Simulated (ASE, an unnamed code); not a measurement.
# Settings and their price: random cubic perovskite-type alloy of BaTiO3 and PbTiO3 (40 atoms)

The cell holds 40 atoms: 6 Pb, 8 Ti, 24 O and 2 Ba. Its edges and angles: a = 7.955 Å, b = 7.955 Å, c = 7.955 Å, α = 90.0°, β = 90.0°, γ = 90.0°. It derives from BaTiO3 (cubic perovskite-type) and TiPbO3, repeated 2×2×2. Cubic perovskite-type BaTiO3, 2 x 2 x 2 conventional cells, 6 of 8 Ba sites given to Pb at random (x = 0.750), lattice by Vegard's rule (cell 3.978, 3.978, 3.978, 90, 90, 90); not relaxed, displaced by a Gaussian of 0.02 Å.

Geometry: as built.

Reference run: Kohn-Sham DFT, PBE, PAW (set soft_2), plane waves (unnamed code), cutoff 420 eV, Γ point, gaussian smearing of 0.025 eV.

- r.m.s. force component: 0.3148 eV/Å
- pressure: 2.743 GPa
- gap (highest filled to lowest empty level): 1.229 eV
- SCF cycles: 8
- time: 4.5 s on 4 threads of Arm Neoverse V2, shared host

**Question.** The same geometry is run again with each of these changes. How far do the results move, and how long does each run take?
- support functions low
- support functions medium
- basis.xc_grid = 4, scf.mixing.algorithm = "anderson", scf.mixing.beta = 0.1 and scf.mixing.ndim = 8

Each row is set against the plane-wave reference (Kohn-Sham DFT, PBE, PAW (set soft_2), plane waves; r.m.s. force component 0.315 eV/Å). Energies are set beside the reference only for runs with its functional, potentials and electron count. Times are for 4 threads of Arm Neoverse V2, shared host. The reference's time includes the DOS, ELF, the stress and grids, which some other runs skip.

```tsv
run	Δ force, r.m.s. (meV/Å)	share of r.m.s. force (%)	Δ energy (meV/atom)	Δ pressure (GPa)	Δ gap (eV)	cycles	time	host memory (GiB)
reference	-	-	-	-	-	8	4.5 s	0.7
support functions low	0.684	0.217	-5.11	-	-2.0e-4	12	83 s	2.4
support functions medium	0.629	0.200	-5.10	-	-1.0e-4	13	92 s	2.4
basis.xc_grid = 4, scf.mixing.algorithm = "anderson", scf.mixing.beta = 0.1 and scf.mixing.ndim = 8	0.009	0.0028	-0.0062	1.0e-4	0	15	7.3 s	0.96
```

Among numerical settings the force difference runs from 0.009 meV/Å (basis.xc_grid = 4, scf.mixing.algorithm = "anderson", scf.mixing.beta = 0.1 and scf.mixing.ndim = 8) to 0.68 meV/Å (support functions low). At 40 atoms the fastest of the runs at a preset level, support functions low, takes roughly 18 times the time of plane waves (whose run also made extra analyses, so the like-for-like ratio is larger), in 12 SCF cycles against 8. Differences between support functions and plane waves include what basis error the plane-wave run still has. 

[Logs are printed without paths, hosts, clocks, repeated set-up lines and the standing remarks that a program may print on its own settings, such as how far it seeks lower states.]

[Hosts, paths, dates, database ids (printed as entryN), source tags and the programs' standing remarks are cut or masked in the printed files.]
